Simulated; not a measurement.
# Simulated STM of Rh(321), part 3 of 3

What would an STM show on Rh(321) at several biases?

Plane-wave DFT, PBE, built-in PAW (the session's first sound run).

So far, work function, upper face (eV): step 2 (relaxing the slab) 4.71.

### 3. Images and spectra (continued)

Level of this step: plane-wave DFT, PBE, built-in PAW; Tersoff-Hamann images.

Band density in the cb plane at fractional x = 0.139, with atoms of Rh within 0.2 Å of it.

Ten steps, logarithmic in the rise over the least value, from '0' (0.000 Å⁻³) to '9' (0.052 Å⁻³), each cell a mean:
```
00001246899962134432456631489998531000000000
00001246899852246642244421589997531000000000
00001235678631257652122210367786421000000000
00001123445321245652111111134554311000000000
00000122222222223331001122112222210000000000
00001122223455311112210122211111110000000000
00012232234677521246641112211111100000000000
00013454334677522578862111221111000000000000
00124675323566422699974113442111000000000000
00124787642344212579985135654321000000000000
00124678851122111378763136775421000000000000
00124567741012211245532125665321000000000000
00123444320012211122222123432211100000000000
00012221122111222101244422212222110000000000
00001112455311122111467641135554310000000000
00001124687741122212467741368776421000000000
```
Columns run along c (16.0 Å, from fractional 0.24 to 0.86 of the cell), rows up along b (6.0 Å). Atoms in or near the plane, at fractional coordinates: Rh at (0.37, 0.93), Rh at (0.51, 0.43), Rh at (0.65, 0.92).

Band density in the cb plane at fractional x = 0.139, with atoms of Rh within 0.2 Å of it.

Ten steps, logarithmic in the rise over the least value, from '0' (0.00 Å⁻³) to '9' (0.45 Å⁻³), each cell a mean:
```
00001246899962123432356531489997531000000000
00001246899852245653234311489997531000000000
00001235787631367653112110367786421000000000
00000123455321256652111111134554321000000000
00000112222222234431001222112233211000000000
00000111122444322222211122211122110000000000
00011222224666521245531111111111110000000000
00012343324677632478852111222111100000000000
00123565423566422689864113443221100000000000
00134676642343212579874236655421100000000000
00135777752122111368753147766421100000000000
00134667752012211245432135765321100000000000
00123444421012221112222224443221100000000000
00012222222111222101344432212222110000000000
00011223455421122112466642134554310000000000
00001235788741112212467741368886421000000000
```
Columns run along c (16.0 Å, from fractional 0.24 to 0.86 of the cell), rows up along b (6.0 Å). Atoms in or near the plane, at fractional coordinates: Rh at (0.37, 0.93), Rh at (0.51, 0.43), Rh at (0.65, 0.92).

Band density in the cb plane at fractional x = 0.139, with atoms of Rh within 0.2 Å of it.

Ten steps, logarithmic in the rise over the least value, from '0' (0.0 Å⁻³) to '9' (1.3 Å⁻³), each cell a mean:
```
00001246899852134433456531489987421000000000
00001246899852256643334311479997421000000000
00000135787642367663222211368876421000000000
00000123555322356653112211135554321000000000
00000112333322334432112222112332210000000000
00000111123444322222222222211121110000000000
00001122224666521245542122221111100000000000
00012333224677532468853112332211100000000000
00123455433466423589864123444321000000000000
00124676642343212579874235665421000000000000
00134687752122212368653247766421000000000000
00124667652112221245432236665321100000000000
00123444431112222122222234443221100000000000
00012222222212222112344432222332110000000000
00011223456521122112566642235554210000000000
00001235789741122223567742368875321000000000
```
Columns run along c (16.0 Å, from fractional 0.24 to 0.86 of the cell), rows up along b (6.0 Å). Atoms in or near the plane, at fractional coordinates: Rh at (0.37, 0.93), Rh at (0.51, 0.43), Rh at (0.65, 0.92).

By hand: a state at energy E under a flat barrier decays with κ = 0.512 √(barrier in eV) Å⁻¹. For the window at +0.05 V the mean barrier is 4.72 − (+0.03) = 4.69 eV, so κ = 1.11 Å⁻¹ for states at the zone centre; the fit gives 1.22 Å⁻¹. It is larger, as for states with momentum along the surface, which decay faster.

Over the biases and setpoints the corrugation runs from 0.68 to 0.87 Å.

### 4. A changed input

A run with a changed input: it repeats the earlier run that gave the images with kpoints.mp_grid.grid from [14, 10, 1] to [4, 3, 1]; its output block differs too.

Contents of input.yaml:

```yaml
crystal:
  lattice:
    - [4.65403051, 0.0, 0.0]
    - [-1.5513435, 5.80459588, 0.0]
    - [0.0, 0.0, 25.6325381138]
  atoms:
    - { symbol: Rh, position: [0.28571429, 0.35714286, 0.3316097673] }
    - { symbol: Rh, position: [0.71428571, 0.14285714, 0.3514203829] }
    - { symbol: Rh, position: [0.14285714, 0.92857143, 0.3712309985] }
    - { symbol: Rh, position: [0.57142857, 0.71428571, 0.3910416142] }
    - { symbol: Rh, position: [0.0, 0.5, 0.4108522298] }
    - { symbol: Rh, position: [0.42857143, 0.28571429, 0.4306628454] }
    - { symbol: Rh, position: [0.8565134477, 0.0671726542, 0.4507740498] }
    - { symbol: Rh, position: [0.2837044685, 0.8530641021, 0.4712276069] }
    - { symbol: Rh, position: [0.7127069147, 0.6381029934, 0.4904404124] }
    - { symbol: Rh, position: [0.1432885287, 0.4285896912, 0.5110141801] }
    - { symbol: Rh, position: [0.5713674625, 0.2139261667, 0.5297094692] }
    - { symbol: Rh, position: [-0.0013341551, -0.0001765743, 0.5494297436] }
    - { symbol: Rh, position: [0.4280795044, 0.7827513934, 0.5703333766] }
    - { symbol: Rh, position: [0.8568460442, 0.5633757326, 0.5919287569] }
    - { symbol: Rh, position: [0.2837149516, 0.3534603518, 0.6112579981] }
    - { symbol: Rh, position: [0.7130708098, 0.1371601215, 0.6294439887] }
    - { symbol: Rh, position: [0.1394680299, 0.9244516331, 0.647642348] }
    - { symbol: Rh, position: [0.5695374521, 0.7163531618, 0.6656224995] }
kpoints:
  mp_grid: { grid: [4, 3, 1] }
hamiltonian:
  xc: pbe
scf:
  occupations: { method: fermi_dirac, width: 0.05 }
  convergence: { dr2_threshold: 1.0e-09 }
  n_extra_bands: 34
efield:
  axis: 3
  dipole_correction: true
  ramp_position: 0.97
  ramp_width: 0.06
output:
  band_densities: [{ e_range: [-0.4, 0] }, { e_range: [0, 0.4] }]
  write_potential: true
  write_density: true
  volumetric_format: npy
```

Run with:

```sh
$ dft run input.yaml --threads 8 --pin off --max-ram 12288MiB --backend cpu --events-out ev --progress --plain --runs-dir out
```

Numbers of over 12 decimals in the logs are rounded to 6 here.

Output:

```text
[...]
Crystal: 18 atoms, lattice volume = 692.457 Å³
Basis set: ecut = 420 eV, 13461 PW (Γ)
Bands: 187, of which v1, the nominal top of the filled ones, is band 153 counted from 1 (152 counted from 0)
Symmetry: 1 space group operations
[...]
k-points: 7 of 12 (time reversal used)
[...]
SCF iter   1: F=—  HF=-115243.674802 eV  |F-HF|=—  |Δ(HF+E_count)|=         —  Δρ=6.23e-3  dr2=4.23e-1  ethr=1.77e-3  p=-0.008 e·Å  D=-2.16e-3 V/Å  ΔV_dip=0.06 eV  dr2_dipole=2.79e-3  V_vac-E_F(+/−)=4.55/4.49 eV  ⟨swp⟩=8.3  Hψ=5886  notcnv=0  defer=77
[...]
SCF iter  11: F=-115243.669628 eV  HF=-115243.669628 eV  |F-HF|=8.15e-10  |Δ(HF+E_count)|=  3.20e-10  Δρ=1.78e-7  dr2=3.48e-10  ethr=1.00e-12  p=-0.004 e·Å  D=-9.43e-4 V/Å  ΔV_dip=0.02 eV  dr2_dipole=7.71e-12  V_vac-E_F(+/−)=4.70/4.68 eV  ⟨swp⟩=16.7  Hψ=4453  notcnv=0
SCF 1 converged in 11 iterations: F = -115243.669628 eV  dr2 = 3.48e-10
[...]
SCF converged after 11 iterations
Free energy (F): -115243.669628 eV
[...]
Internal energy: -115243.414417 eV  (E = F + TS)
E sigma→0 (E₀):  -115243.542023 eV
Entropy (-TS):   -0.255211 eV (-14.178 meV/atom)
Fermi energy:    4.975058 eV
Dipole field:    D = -0.000945 V/Å  (p = -0.003616 e·Å, saw-weighted, corrected)
Work function:   Φ+ = 4.7025 eV   Φ− = 4.6783 eV
[...]
--- Band table (eV; the first three rows and the last of 7) ---
  k-point 0: bands = [... 149 lower, 4.7786, 4.7964, 4.8652, 4.9260, 4.9992, 5.0146, 5.1043, 5.1429, ... 30 higher]
  k-point 1: bands = [... 149 lower, 4.6768, 4.7681, 4.8625, 4.9108, 4.9437, 5.0075, 5.0881, 5.1631, ... 30 higher]
  k-point 2: bands = [... 149 lower, 4.6807, 4.7597, 4.8480, 4.9244, 5.0161, 5.0801, 5.1410, 5.1485, ... 30 higher]
  k-point 6: bands = [... 149 lower, 4.8921, 4.9371, 4.9921, 5.0405, 5.1298, 5.1444, 5.2113, 5.2784, ... 30 higher]
--- Band densities, each state counted as filled ---
  window                                       electrons  max residual (eV)  cut levels
  e_range: [-0.4, 0]                           12.000000             2.5e-6           0
  e_range: [0, 0.4]                            13.833333             1.4e-5           0
```

Wall time 27 s (8 threads of Arm Neoverse V1, shared host); peak memory 3.8 GiB.

| quantity | this run | earlier run | difference |
| --- | --- | --- | --- |
| work function, upper face (eV) | 4.703 | 4.719 | -0.017 |
| work function, lower face (eV) | 4.678 | 4.695 | -0.016 |
| dipole along the normal (e·Å) | -0.003616 | -0.003655 | 3.9e-5 |
| decay constant at -0.4 V (Å⁻¹) | 1.214 | 1.209 | 0.0053 |
| corrugation at -0.4 V, setpoint from 3.5 Å (Å) | 0.8593 | 0.7923 | 0.067 |
| decay constant at +0.4 V (Å⁻¹) | 1.157 | 1.164 | -0.0070 |
| corrugation at +0.4 V, setpoint from 3.5 Å (Å) | 0.8060 | 0.8719 | -0.066 |

What moves beyond 0.01 in its unit (for the dipole 0.5 % and 5e-5 e·Å, for corrugations under 0.1 Å a tenth of their size): corrugation at -0.4 V, setpoint from 3.5 Å (+0.067 Å), corrugation at +0.4 V, setpoint from 3.5 Å (-0.0659 Å), work function, upper face (-0.0165 eV) and work function, lower face (-0.0163 eV).

The change shows in the results, which are not taken further.

### 5. The same run with other settings: kpoints.mp_grid.shift = [0.5, 0.5, 0.0]

Another changed input: it repeats the earlier run that gave the images with kpoints.mp_grid.shift to [0.5, 0.5, 0.0]; its output block differs too.

input.yaml, as its differences from that of step 4:

```diff
@@ -25,3 +25,3 @@
 kpoints:
-  mp_grid: { grid: [4, 3, 1] }
+  mp_grid: { grid: [14, 10, 1], shift: [0.5, 0.5, 0.0] }
 hamiltonian:
```

Output:

```text
[...]
Crystal: 18 atoms, lattice volume = 692.457 Å³
Basis set: ecut = 420 eV, 13461 PW (Γ)
Bands: 187, of which v1, the nominal top of the filled ones, is band 153 counted from 1 (152 counted from 0)
Symmetry: 1 space group operations
[...]
k-points: 70 of 140 (time reversal used)
[...]
SCF iter   1: F=—  HF=-115243.699985 eV  |F-HF|=—  |Δ(HF+E_count)|=         —  Δρ=6.00e-3  dr2=5.06e-1  ethr=1.77e-3  p=-0.008 e·Å  D=-2.16e-3 V/Å  ΔV_dip=0.06 eV  dr2_dipole=3.78e-3  V_vac-E_F(+/−)=4.55/4.50 eV  ⟨swp⟩=8.1  Hψ=59698  notcnv=0  defer=661
[...]
SCF iter  11: F=-115243.688522 eV  HF=-115243.688522 eV  |F-HF|=1.76e-9  |Δ(HF+E_count)|=  7.71e-10  Δρ=1.92e-7  dr2=2.99e-10  ethr=1.00e-12  p=-0.004 e·Å  D=-9.49e-4 V/Å  ΔV_dip=0.02 eV  dr2_dipole=1.95e-13  V_vac-E_F(+/−)=4.72/4.70 eV  ⟨swp⟩=15.3  Hψ=43456  notcnv=0
SCF 1 converged in 11 iterations: F = -115243.688522 eV  dr2 = 2.99e-10
[...]
SCF converged after 11 iterations
Free energy (F): -115243.688522 eV
[...]
Internal energy: -115243.440692 eV  (E = F + TS)
E sigma→0 (E₀):  -115243.564607 eV
Entropy (-TS):   -0.247830 eV (-13.768 meV/atom)
Fermi energy:    4.961602 eV
Dipole field:    D = -0.000949 V/Å  (p = -0.003633 e·Å, saw-weighted, corrected)
Work function:   Φ+ = 4.7194 eV   Φ− = 4.6951 eV
[...]
--- Band table (eV; the first three rows and the last of 70) ---
  k-point 0: bands = [... 149 lower, 4.7359, 4.8034, 4.8529, 4.8881, 4.9461, 5.1092, 5.1193, 5.1545, ... 30 higher]
  k-point 1: bands = [... 149 lower, 4.6723, 4.7968, 4.8267, 4.8825, 4.9523, 5.1147, 5.1593, 5.1988, ... 30 higher]
  k-point 2: bands = [... 149 lower, 4.7072, 4.7942, 4.8440, 4.8989, 4.9580, 5.0184, 5.0549, 5.2183, ... 30 higher]
  k-point 69: bands = [... 149 lower, 4.8646, 4.9227, 5.0204, 5.0536, 5.0967, 5.1404, 5.1971, 5.2622, ... 30 higher]
--- Band densities, each state counted as filled ---
  window                                       electrons  max residual (eV)  cut levels
  e_range: [-0.4, 0]                           11.885714             3.2e-6           0
  e_range: [0, 0.4]                            13.571429             2.3e-5           0
```

The job ended after 4.6 min (8 threads; peak memory 11 GiB; 36 min of CPU time).

Numbers from this step:

```yaml
energy_at_zero_smearing: -115243.5646 eV
dipole_along_the_normal: -0.003633 e·Å
decay_constant_at_minus_0p4_v: 1.210 Å⁻¹
decay_constant_at_plus_0p4_v: 1.165 Å⁻¹
step_between_the_vacuum_levels: 0.02434 eV
```

Tip height over the top atom over a1 and a2. Constant current at the density 2.527e-05 e/Å^3, sample bias -0.4 V.

Ten even steps from '0' (3.00 Å) to '9' (3.79 Å):
```
6566666677776666
6666677778877776
7777778888888877
7777788999998887
7777889999999887
7777889999999887
7777889999999877
6667889999998876
5667789999988766
5556788888877655
4456677887766544
3345667776655433
1234556665543221
1123444544332110
0012333333221000
0011222222110000
0011122221110000
0111122221111100
1122222222222111
2223333333333222
3334444444444333
4444555555555544
5555566666666655
```
Columns: a1 from 0 to 0.938; rows upwards: a2 from 0 to 0.978.

Tip height over the top atom over a1 and a2. Constant current at the density 2.616e-05 e/Å^3, sample bias +0.4 V.

Ten even steps from '_' (2.95 Å) to '@' (3.83 Å):
```
********************************
**************##################
##############%%%%%%%%%%%%%%####
############%%%%@@@@@@@@@@%%%%##
##########%%%%@@@@@@@@@@@@%%%%##
##########%%%%@@@@@@@@@@@@%%%%##
##****####%%@@@@@@@@@@@@@@%%%%##
******####%%@@@@@@@@@@@@%%%%##**
++++****##%%%%@@@@@@@@%%%%##****
++++++**####%%%%%%%%%%%%##****++
======++**####%%%%%%####**++++==
------==++****######****++==----
..::----==++++******++++==--::::
....::::--====++++====----::....
____..::::------------::....____
____....::::::::::::::....______
____....::::::::::......________
......::::::::::........________
::::::::::::::::::::............
----------------::::::::::::::::
==============----------------==
++++++++++++++======++++++++++++
******++++++++++****************
```
Columns: a1 from 0 to 0.938; rows upwards: a2 from 0 to 0.978.

| quantity | this run | earlier run | difference |
| --- | --- | --- | --- |
| work function, upper face (eV) | 4.719 | 4.719 | 4.0e-4 |
| work function, lower face (eV) | 4.695 | 4.695 | 5.5e-4 |
| dipole along the normal (e·Å) | -0.003633 | -0.003655 | 2.2e-5 |
| decay constant at -0.4 V (Å⁻¹) | 1.210 | 1.209 | 8.0e-4 |
| corrugation at -0.4 V, setpoint from 3.5 Å (Å) | 0.7951 | 0.7923 | 0.0028 |
| decay constant at +0.4 V (Å⁻¹) | 1.165 | 1.164 | 0.0012 |
| corrugation at +0.4 V, setpoint from 3.5 Å (Å) | 0.8810 | 0.8719 | 0.0091 |

Nothing in the table moves by 0.01 in its unit (for the dipole 0.5 % and 5e-5 e·Å).

### 6. What came out

- work function: 4.72 eV
- filled states, sample bias -0.05 V, setpoint the mean density at 3.5 Å: corrugation 0.78 Å, highest over Rh
- filled states, sample bias -0.4 V, setpoint the mean density at 3.5 Å: corrugation 0.79 Å, highest over Rh
- filled states, sample bias -1.2 V, setpoint the mean density at 3.5 Å: corrugation 0.68 Å, highest over Rh
- empty states, sample bias +0.05 V, setpoint the mean density at 3.5 Å: corrugation 0.79 Å, highest over Rh
- empty states, sample bias +0.4 V, setpoint the mean density at 3.5 Å: corrugation 0.87 Å, highest over Rh
- empty states, sample bias +1.2 V, setpoint the mean density at 3.5 Å: corrugation 0.78 Å, highest over Rh

What this shows: The bright spots lie over Rh in the filled states and over Rh in the empty states, with corrugations from 0.68 to 0.87 Å. Between 3 and 5 Å the density falls as exp(−2κz) with κ from 1.07 to 1.23 Å⁻¹, so the current drops by a factor of 8.5 to 12 per ångström. On this stepped face the corrugation is mostly the profile of the step. Windows of 0.1 eV or less hold few states of the mesh, so their images are sensitive to sampling. The Tersoff-Hamann model takes an s-wave tip and leaves out forces between tip and sample. The in-plane cell was held at the value typed in, not relaxed. Spin-orbit coupling is left out, which matters for the bands of elements this heavy.

[Logs are printed without paths, hosts, clocks, repeated set-up lines and the standing remarks that a program may print on its own settings, such as how far it seeks lower states.]

[Hosts, paths, dates, database ids (printed as entryN), source tags and the programs' standing remarks are cut or masked in the printed files.]
